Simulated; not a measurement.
# TiSi (model cell, started as rocksalt type): vibrational entropy S against temperature, fitted and tested on a withheld row

System: TiSi (model cell, started as rocksalt type), 1 Ti and 1 Si in the cell, space group Fm-3m. Cell as run: a = 3.562, b = 3.562, c = 3.562 Å, angles 60.0, 60.0, 60.0°, 2 atoms. From the study “TiSi (model cell, started as rocksalt type): from the cell to its phonons”.

Method: DFT PBEsol, scalar-relativistic, plane waves, PAW. Settings shared by all rows: cutoff 420 eV, 12×12×12 k-mesh, 4×4×4 q-mesh, Methfessel-Paxton occupations, smearing width 0.15 eV. The starting cell was built on a prototype and not taken from a measurement, so the phase need not exist. These are harmonic frequencies at zero temperature: anharmonic shifts, linewidths and thermal expansion are left out.

Harmonic thermodynamic functions per atom, from the density of states. Interpolated from a 4×4×4 q mesh.

Results; the value marked ? is withheld:

| temperature (K) | vibrational entropy S (J/mol-atom/K) |
| --- | --- |
| 0 | 0.00 |
| 50 | 1.03 |
| 100 | 4.85 |
| 200 | 14.32 |
| 300 | ? |
| 400 | 28.70 |
| 500 | 33.87 |
| 600 | 38.20 |
| 700 | 41.91 |
| 800 | 45.16 |
| 900 | 48.04 |
| 1000 | 50.62 |

**Question.** What vibrational entropy S should the row at temperature = 300 K hold? Fit a suitable law to the other rows.

**Law.** At high temperature the harmonic entropy is S = 3R [ln(T/θ₀) + 1] + b/T², with kθ₀ the geometric mean of ħω, so S − 3R ln T is a straight line in 1/T² (3R = 24.943 J/(mol K), T in K). Only rows from 300 K up are used. In symbols, S − 3R ln T = c0 + c1 (10⁴/T²), with vibrational entropy S in J/mol-atom/K.

**Fit.** Least squares on 7 rows: the means are 0.026951 for 10⁴/T² and -121.378 for S − 3R ln T; the sums about the means are Sxx = 0.00210642 and Sxy = 0.037434. So c1 = Sxy/Sxx = 17.7714 and c0 = -121.378 − c1 × 0.026951 = -121.857.

| temperature (K) | 10⁴/T² | S − 3R ln T | computed | fit | computed − fit |
| --- | --- | --- | --- | --- | --- |
| 400 | 0.0625 | -120.7475 | 28.70 | 28.701 | -0.001 |
| 500 | 0.04 | -121.1435 | 33.87 | 33.867 | 0.003 |
| 600 | 0.027778 | -121.3612 | 38.20 | 38.198 | 0.002 |
| 700 | 0.020408 | -121.4962 | 41.91 | 41.912 | -0.002 |
| 800 | 0.015625 | -121.5769 | 45.16 | 45.158 | 0.002 |
| 900 | 0.012346 | -121.6349 | 48.04 | 48.037 | 0.003 |
| 1000 | 0.01 | -121.6829 | 50.62 | 50.624 | -0.004 |

The intercept is 3R (1 − ln θ₀), so θ₀ = exp(1 − c0/3R) = 360 K, or 250 cm⁻¹.

**Prediction.** At temperature = 300 K, 10⁴/T² = 0.11111, the fit gives S − 3R ln T = -119.8824, so the law predicts 22.389 J/mol-atom/K. The computed value is 22.33 J/mol-atom/K, 0.059 below the prediction (0.3 % of it). The row lies beyond the fitted rows, so this is an extrapolation.

So the prediction fails: the law follows the fitted rows but not this one.

Cost of the run (DFPT phonons, PBEsol, TiSi, 2 atoms, k-mesh 12×12×12, cutoff 420 eV, q-mesh 4×4×4): 97 s of wall time on 4 threads of Arm Neoverse V2, shared host.

[Hosts, paths, dates, database ids (printed as entryN), source tags and the programs' standing remarks are cut or masked in the printed files.]
